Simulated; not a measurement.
# What other settings do to the phonons of ZrN(001) slab, 2 layers

Which inputs matter for the phonons of ZrN(001) slab, 2 layers, and which break the run?

Main program and level: unnamed code; DFT PBEsol, scalar-relativistic, plane waves, PAW.

This is a report of a sequence of runs, with most program output left out.

### Step 1. Set-up

The cell holds 4 atoms: 2 N and 2 Zr. Cell: a = 3.137 Å, b = 3.137 Å, c = 28.380 Å, α = 90.0°, β = 90.0°, γ = 90.0°. Vacuum lies along c.

### Step 2. Modes at Γ

The cell comes from relaxations at this level that are not shown. The zone centre comes first: it holds the modes that light can see, as far as symmetry allows. No field response is asked, since the mesh shows no gap.

Contents of input.yaml:

```yaml
crystal:
  lattice:
    - [2.2180179138, 2.2180179138, 0.0]
    - [-2.2180179138, 2.2180179138, 0.0]
    - [0.0, 0.0, 28.38002776]
  atoms:
    - { symbol: "N", position: [0.5, 0.5, 0.2266972644] }
    - { symbol: "N", position: [0.0, 0.0, 0.3120618985] }
    - { symbol: Zr, position: [0.0, 0.0, 0.2318475232] }
    - { symbol: Zr, position: [0.5, 0.5, 0.3069116397] }
  periodic: [true, true, false]
kpoints:
  mp_grid: { grid: [12, 12, 1] }
hamiltonian:
  xc: pbesol
scf:
  occupations: { method: methfessel_paxton, width: 0.15 }
output:
  eigenvalues: true
phonons:
  method: dfpt
```

Run with:

```sh
dft run input.yaml --threads 8 --pin off --max-ram 14336MiB --backend cpu --events-out ev --progress --plain --runs-dir out
```

The job ended after 42 s (8 threads of Arm Neoverse V1, shared host; peak memory 1.4 GiB).

This step gave:

- gap on the k-mesh: 0 eV
- sum-rule residual before enforcement: 1.62e-5 eV/Å²
- point group: 4/mmm
- area per atom: 2.46 Å²
- highest optical mode at the zone centre (no LO-TO term): 529.6 cm⁻¹
- lowest optical zone-centre mode: 154.9 cm⁻¹

Patterns of degenerate modes are one choice out of their space. The modes at Γ (shares of kinetic energy by element, %):

| mode | frequency (cm⁻¹) | symmetry | N % | Zr % |
| --- | --- | --- | --- | --- |
| 1 | 0.0 | acoustic | 13 | 87 |
| 2 | 0.0 | acoustic | 13 | 87 |
| 3 | 0.0 | acoustic | 13 | 87 |
| 4 | 154.9 | Eg | 10 | 90 |
| 5 | 154.9 | Eg | 10 | 90 |
| 6 | 209.0 | A1g | 3 | 97 |
| 7 | 364.6 | A1g | 97 | 3 |
| 8 | 464.3 | A2u | 87 | 13 |
| 9 | 498.0 | Eg | 90 | 10 |
| 10 | 498.0 | Eg | 90 | 10 |
| 11 | 529.6 | Eu | 87 | 13 |
| 12 | 529.6 | Eu | 87 | 13 |

Displacements in mode 5 (154.9 cm⁻¹), the largest set to 1:
```
N1   0.00  0.85  0.00
N2   0.00 -0.85  0.00
Zr3  0.00  1.00  0.00
Zr4  0.00 -1.00  0.00
```

Displacements in mode 9 (498.0 cm⁻¹), the largest set to 1:
```
N1   0.00  1.00  0.00
N2   0.00 -1.00  0.00
Zr3  0.00 -0.13  0.00
Zr4  0.00  0.13  0.00
```

Before it was imposed, the acoustic sum rule was missed by 1.6e-5 eV/Å². Small misses are needed for a sound result but don't prove that mesh and cutoff are converged. The lowest optical mode is real, 155 cm⁻¹.

### Step 3. Phonons on a q mesh

Stability and thermal properties need the whole zone. Linear response on a 4×4×1 q mesh gives force constants as far as a supercell of that size would.

Changes to input.yaml since step 2:

```diff
@@ -21 +21,6 @@
   method: dfpt
+  qmesh: [4, 4, 1]
+  temperatures: { t_max: 1000, t_step: 50 }
+  qpath:
+    path: [[0.0, 0.0, 0.0], [0.0, 0.5, 0.0], [0.5, 0.5, 0.0], [0.0, 0.0, 0.0]]
+    npoints: 10
```

Wall time 6.3 min (8 threads); peak memory 2.3 GiB; 48 min of CPU time.

Numbers from this step:

* sum-rule residual before enforcement: 3.60e-5 eV/Å²
* lowest frequency on the path: -31.32 cm⁻¹
* highest frequency on the path or at a solved wavevector: 576.3 cm⁻¹
* lowest mode on the q mesh (acoustic modes at Γ apart): 74.2 cm⁻¹

Frequencies (cm⁻¹) solved at each irreducible wavevector; negative means imaginary. Frequencies by wavevector, by row:

| q in reciprocal lattice units | star | mode 1 | mode 2 | mode 3 | mode 4 | mode 10 | mode 11 | mode 12 |
| --- | --- | --- | --- | --- | --- | --- | --- | --- |
| 0 0 0 | 1 | 0 | 0 | 0 | 154.9 | 498 | 529.6 | 529.6 |
| 0 0.25 0 | 4 | 74.2 | 130.7 | 170.3 | 177.3 | 530.5 | 536.3 | 546.2 |
| 0 -0.5 0 | 2 | 144.1 | 144.1 | 168 | 168 | 531.4 | 576.3 | 576.3 |
| 0.25 0.25 0 | 4 | 110.4 | 169.1 | 171 | 194.3 | 498.6 | 540.3 | 563.5 |
| 0.25 -0.5 0 | 4 | 176.6 | 176.6 | 203.9 | 203.9 | 529.9 | 553.8 | 553.8 |
| -0.5 -0.5 0 | 1 | 193.7 | 193.7 | 234.9 | 234.9 | 501.2 | 517.1 | 517.1 |

Symmetry leaves 6 wavevectors to solve. The lowest mode among them, the acoustic zeros apart, lies at q = (0, 0.25, 0) and is real, 74.2 cm⁻¹. Between them the interpolated path dips to 31i cm⁻¹.

### Step 4. Test: finite displacements in the unit cell alone

The change under test: finite displacements in the unit cell alone. Against the base run the input also has a cap on SCF iterations.

input.yaml, the sections that differ from step 3:

```yaml
scf:
  occupations: { method: methfessel_paxton, width: 0.15 }
  max_iter: 60
phonons:
  method: fd
# crystal, kpoints, hamiltonian, output: as in step 3
```

Elapsed: 0.02 s, on 8 threads; peak memory 0.023 GiB.

The input was rejected at the start.

The program's message: “Error: invalid value for `phonons.supercell`: required by the finite-displacement method on a deck with neither qmesh nor qpoints — the diagonal repeat sets the real-space truncation of the force cons …”

The fault put into the input: finite displacements without a supercell.

### Step 5. Test: first element's mass doubled

The change under test: first element's mass doubled. Force constants stay, and frequencies scale with the masses. Against the base run the input also has a 2×2×1 q mesh.

Changes to input.yaml since step 4:

```diff
@@ -17,3 +17,2 @@
   occupations: { method: methfessel_paxton, width: 0.15 }
-  max_iter: 60
 output:
@@ -21,2 +20,8 @@
 phonons:
-  method: fd
+  method: dfpt
+  qmesh: [2, 2, 1]
+  temperatures: { t_max: 1000, t_step: 50 }
+  qpath:
+    path: [[0.0, 0.0, 0.0], [0.0, 0.5, 0.0], [0.5, 0.5, 0.0], [0.0, 0.0, 0.0]]
+    npoints: 10
+  masses: [{ species: "N", mass: 28.014 }]
```

Wall time 1.8 min (8 threads); peak memory 1.7 GiB; 13 min of CPU time.

Numbers from this step:

```
sum-rule residual before enforcement                    : 3.01e-5 eV/Å²
lowest frequency on the path                            : 0 cm⁻¹
highest frequency on the path or at a solved wavevector : 413.7 cm⁻¹
mean frequency                                          : 264.1 cm⁻¹
highest optical mode at the zone centre (no LO-TO term) : 398.6 cm⁻¹
lowest optical zone-centre mode                         : 147.1 cm⁻¹
lowest mode on the q mesh (acoustic modes at Γ apart)   : 127.0 cm⁻¹
```

Frequencies (cm⁻¹) solved at each irreducible wavevector; negative means imaginary. Frequencies by wavevector, by row:

| q in reciprocal lattice units | star | mode 1 | mode 2 | mode 3 | mode 4 | mode 10 | mode 11 | mode 12 |
| --- | --- | --- | --- | --- | --- | --- | --- | --- |
| 0 0 0 | 1 | 0 | 0 | 0 | 147.1 | 370.8 | 398.6 | 398.6 |
| 0 -0.5 0 | 2 | 127 | 127 | 167.9 | 167.9 | 375.8 | 410.8 | 410.8 |
| -0.5 -0.5 0 | 1 | 184.6 | 184.6 | 232.5 | 232.5 | 358.7 | 369.4 | 369.4 |

With first element's mass doubled the lowest optical mode at Γ goes from 154.9 to 147.1 cm⁻¹ and the highest from 529.6 to 398.6 cm⁻¹.

### Step 6. Summary of results

```json
{
 "highest optical mode at the zone centre (no LO-TO term), base": "530 cm⁻¹",
 "lowest optical zone-centre mode, base": "155 cm⁻¹",
 "highest optical mode at the zone centre (no LO-TO term), first element's mass doubled": "399 cm⁻¹",
 "lowest optical zone-centre mode, first element's mass doubled": "147 cm⁻¹"
}
```

**Reading.** With finite displacements in the unit cell alone the run was refused at the start: finite displacements without a supercell. With first element's mass doubled the lowest optical mode at Γ goes from 154.9 to 147.1 cm⁻¹ and the highest from 529.6 to 398.6 cm⁻¹. With no gap, or one that is small against the smearing, the frequencies hang on the k mesh and the smearing, most of all near Kohn anomalies. In a sheet or slab the interpolated bending branch near Γ is rough, since the rotational sum rule isn't imposed. A phonon run warned that its eigensolver left some bands unconverged in a pass. The starting cell was built on a prototype and not taken from a measurement. These are harmonic frequencies at zero temperature: anharmonic shifts, linewidths and thermal expansion are left out.

[Logs are printed without paths, hosts, clocks, repeated set-up lines and the standing remarks that a program may print on its own settings, such as how far it seeks lower states.]

[Hosts, paths, dates, database ids (printed as entryN), source tags and the programs' standing remarks are cut or masked in the printed files.]
